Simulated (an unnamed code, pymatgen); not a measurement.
# What does Cr₂Tc look like in a diffractometer?

Space group Fmmm (no. 69), a = 2.9472 Å, b = 4.2194 Å, c = 12.2492 Å.

| site | atom | x | y | z |
| --- | --- | --- | --- | --- |
| 4a | Tc | 0 | 0 | 0 |
| 8i | Cr | 1/2 | 0 | 0.1726 |

The structure is made up (other elements in a known structure type) and was relaxed with DFT (PBE) in that symmetry; it need not be stable.

Predict the lines for neutrons of λ = 1.225 Å, 0° to 70° (lines of intensity 0.5 or more), with isotropic B of 1.44 Å² (Tc) and 1.78 Å² (Cr).

```tsv
2θ (°)	d (Å)	I	hkl
11.479	6.1246	9.2	002
23.076	3.0623	5.2	004
29.949	2.3705	8.3	111
33.755	2.1097	26.0	020
34.263	2.0794	100.0	113
34.918	2.0415	23.5	006
35.765	1.9947	1.8	022
41.287	1.7373	3.1	024
41.716	1.7203	1.6	115
49.121	1.4736	11.0	200
49.353	1.4671	21.3	026
50.620	1.4327	0.9	202
51.212	1.4172	5.3	117
54.939	1.3278	1.6	204
58.041	1.2626	2.0	131
60.005	1.2249	1.2	0 0 10
60.705	1.2121	26.2	133
60.930	1.2081	13.1	220
61.677	1.1948	12.3	206
62.198	1.1858	23.4	119
62.233	1.1852	1.1	222
65.839	1.1270	0.7	135
66.054	1.1238	2.1	224
```

The strongest lines are 113 at 34.26°, 133 at 60.70° and 020 at 33.76°. These are simulated lines (pymatgen; kinematic powder neutron diffraction, constant wavelength, bound coherent scattering lengths of natural elements, Lorentz factor 1/(sin² θ cos θ), nuclear scattering alone).

Intensity goes as |F|² × multiplicity × Lorentz factor, with F = Σ b exp(−B s²) × Σ exp 2πi(hx + ky + lz) over the elements, s = sin θ/λ (b in fm):

| hkl | s (Å⁻¹) | Tc: b·T × phase sum | Cr: b·T × phase sum | abs F | m | L | I |
| --- | --- | --- | --- | --- | --- | --- | --- |
| 113 | 0.240 | 6.26 × (4.00) | 3.28 × (7.95) | 51.1 | 8 | 12.1 | 100.0 |
| 200 | 0.339 | 5.76 × (4.00) | 2.96 × (8.00) | 46.7 | 2 | 6.4 | 11.0 |
| 024 | 0.288 | 6.04 × (4.00) | 3.14 × (-2.92) | 15.0 | 4 | 8.6 | 3.1 |

For 113, |F| is 100 % of what all atoms in phase would give; for 024 it is 30 %.

Measured cost of the runs behind these results (Cr2Tc), all on 4 threads of Arm Neoverse V1, shared host:

| program | run | level | atoms | k-mesh | cutoff | wall time |
| --- | --- | --- | --- | --- | --- | --- |
| pymatgen | neutron powder pattern | – | – | – | – | 1.4 s |
| unnamed code | cell relaxation | PBE, spin-polarised | 3 | 11×11×11 | 500 eV | 78 s |

[Logs are printed without paths, hosts, clocks, repeated set-up lines and the standing remarks that a program may print on its own settings, such as how far it seeks lower states.]

[A formula made up here can match a known compound.]
